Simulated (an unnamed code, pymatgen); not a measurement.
## An unknown phase: cell and symmetry from its lines

A single-phase powder gives the lines below with Co Kα (mean) X-rays, λ = 1.79026 Å. It contains As and P. Its calculated density is 3.39 g/cm³.

Simulated with pymatgen: kinematic powder X-ray diffraction, neutral independent atoms without anomalous dispersion, Lorentz-polarisation factor of an unpolarised beam without monochromator; no thermal factor. Listed are lines of intensity 1 or more between 0° and 40°.

| 2θ (°) | I |
| --- | --- |
| 15.709 | 5.6 |
| 17.750 | 4.8 |
| 21.072 | 26.8 |
| 23.441 | 21.9 |
| 23.658 | 100.0 |
| 23.916 | 81.9 |
| 27.459 | 3.4 |
| 27.907 | 16.6 |
| 29.557 | 3.1 |
| 31.723 | 3.5 |
| 34.014 | 4.9 |
| 35.944 | 44.6 |
| 36.408 | 33.1 |
| 36.757 | 12.1 |
| 37.099 | 27.6 |
| 38.369 | 8.3 |
| 38.870 | 16.8 |
| 39.280 | 1.4 |

Find the lattice, the cell and the symmetry.

The lines index on monoclinic axes, where 1/d² = h²a*² + k²b*² + l²c*² + 2hl a*c* cos β*. Least squares over the listed lines gives a*² = 0.010433, b*² = 0.012875, c*² = 0.029705 and 2a*c* cos β* = 0.000567 Å⁻².

| 2θ (°) | 1/d² obs | hkl | 1/d² calc |
| --- | --- | --- | --- |
| 15.709 | 0.02331 | 110 | 0.02331 |
| 17.750 | 0.02971 | 001 | 0.02970 |
| 21.072 | 0.04173 | 200 | 0.04173 |
| 23.441 | 0.05150 | 020 | 0.05150 |
| 23.658 | 0.05244 | 1 1 -1 | 0.05244 |
| 23.916 | 0.05358 | 111 | 0.05358 |
| 27.459 | 0.07030 | 2 0 -1 | 0.07030 |
| 27.907 | 0.07257 | 201 | 0.07257 |
| 29.557 | 0.08121 | 021 | 0.08120 |
| 31.723 | 0.09323 | 220 | 0.09323 |
| 34.014 | 0.10677 | 310 | 0.10677 |
| 35.944 | 0.11882 | 002 | 0.11882 |
| 36.408 | 0.12180 | 2 2 -1 | 0.12180 |
| 36.757 | 0.12407 | 221 | 0.12407 |
| 37.099 | 0.12630 | 130 | 0.12631 |
| 38.369 | 0.13477 | 3 1 -1 | 0.13477 |
| 38.870 | 0.13818 | 311 | 0.13817 |
| 39.280 | 0.14099 | 1 1 -2 | 0.14099 |

Cell: a = 9.7918 Å, b = 8.8131 Å, c = 5.8029 Å, β = 90.92°; volume 500.7 Å³. Other choices of a and c in the same plane describe the same lattice.

All indices obey h+k=2n, so the lattice is C-centred (C). The space group sets no further condition on zones or rows. Absences alone leave C2, Cm and C2/m; intensities must choose among them.

The cell's mass is ρV/1.6605 = 1023 u, which 4 × As3P (255.74 u each) matches.

The structure behind the pattern is As3P in C2/m (no. 12):

```csv
site,atom,x,y,z
8j,As,0.6461,0.1376,0.7525
4i,As,0.1390,0,0.2518
4i,P,0.2874,0,0.5680
```

The structure is made up (other elements in a known structure type) and was relaxed with DFT (r2SCAN) in that symmetry; it need not be stable.

What the underlying runs cost (As3P), all on 4 threads of Arm Neoverse V2, shared host:

| program | run | level | atoms | k-mesh | cutoff | wall time |
| --- | --- | --- | --- | --- | --- | --- |
| pymatgen | X-ray powder pattern | – | – | – | – | 1.1 s |
| unnamed code | cell relaxation | r2SCAN | 8 | 4×4×5 | 500 eV | 96 s |

[Logs are printed without paths, hosts, clocks, repeated set-up lines and the standing remarks that a program may print on its own settings, such as how far it seeks lower states.]

[A formula made up here can match a known compound.]
